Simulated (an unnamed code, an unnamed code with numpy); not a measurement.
# KCuBr2 (invented, CuAu-ordered zincblende type): gap against pressure, fitted and tested on a withheld row

System: KCuBr2 (invented, CuAu-ordered zincblende type), 1 K, 1 Cu and 2 Br in the cell, space group P-4m2. Cell as run: a = 4.324, b = 4.324, c = 6.797 Å, angles 90.0, 90.0, 90.0°, 4 atoms. From the study “KCuBr2 (invented, CuAu-ordered zincblende type): band edges against volume”.

Method: DFT PBEsol, scalar-relativistic, plane waves, PAW (unnamed code). Settings shared by all rows: cutoff 420 eV, 6×6×4 k-mesh. A parabola through the 4 points from -1.2 to 0.7 GPa with the conduction minimum at Γ gives a gap of 1.21 eV and a slope of 62 meV/GPa at zero pressure. Semilocal functionals usually give gaps that are too small, and light masses that are too light along with them. Spin–orbit coupling is left out, which can shift and split bands of the heavier elements. The structure was built on a prototype and is not known to exist; its stability against other structures was not tested.

Computed values, one withheld:

```tsv
pressure (GPa)	gap (eV)
-1.17	1.1275
-0.63	1.1670
0	1.2086
0.74	1.2506
1.58	1.2739
2.89	?
4.86	1.2261
```

Fit the rows given and predict the gap at pressure = 2.89 GPa.

**Law.** While the same band edges bound the gap, it moves smoothly with the deformation; a parabola in x, the pressure holds the slope and its change. In symbols, E_g = c0 + c1 x + c2 x², with gap in eV.

**Fit.** Least squares on 6 rows gives c0 = 1.21039, c1 = 0.058794 and c2 = -0.011431.

```tsv
pressure (GPa)	computed	fit	computed − fit
-1.17	1.1275	1.12595	0.00155
-0.63	1.1670	1.16881	-0.00181
0	1.2086	1.21039	-0.00179
0.74	1.2506	1.24764	0.00296
1.58	1.2739	1.27475	-0.00085
4.86	1.2261	1.22613	-0.00003
```

The slope at x = 0 is 0.0588 eV per GPa.

**Prediction.** At pressure = 2.89 GPa the law predicts 1.28483 eV. The computed value is 1.2653 eV, 0.01953 below the prediction (1.5 % of it). The row lies between fitted rows, so this is an interpolation. The miss is 11 times the rms residual of the fit, 0.00175.

So the prediction fails: the law follows the fitted rows but not this one.

Measured cost of this study's runs, whether or not they are used above (unnamed code, PBEsol, KCuBr2, 4 atoms, cutoff 420 eV), all on 4 threads of Arm Neoverse V2, shared host:

| run | k-mesh | dense mesh | runs | wall time |
| --- | --- | --- | --- | --- |
| SCF | 4×4×4 | – | 1 | 1.4 s |
| cell relaxation | 4×4×4 | – | 1 | 9.5 s |
| cell relaxation | 6×6×4 | – | 8 | 5.2 to 22 s each |
| SCF, dense-mesh levels and bands, from a saved state | 6×6×4 | 10×10×6 | 7 | 9.3 to 10 s each |
| SCF and states at listed k-points, from a saved state | 6×6×4 | – | 15 | 3.2 to 13 s each |

[Launcher and loader lines and one remark on files are left out of these logs.]

[Logs are printed without paths, hosts, clocks, repeated set-up lines and the standing remarks that a program may print on its own settings, such as how far it seeks lower states.]

[Hosts, paths, dates, database ids (printed as entryN), source tags and the programs' standing remarks are cut or masked in the printed files.]
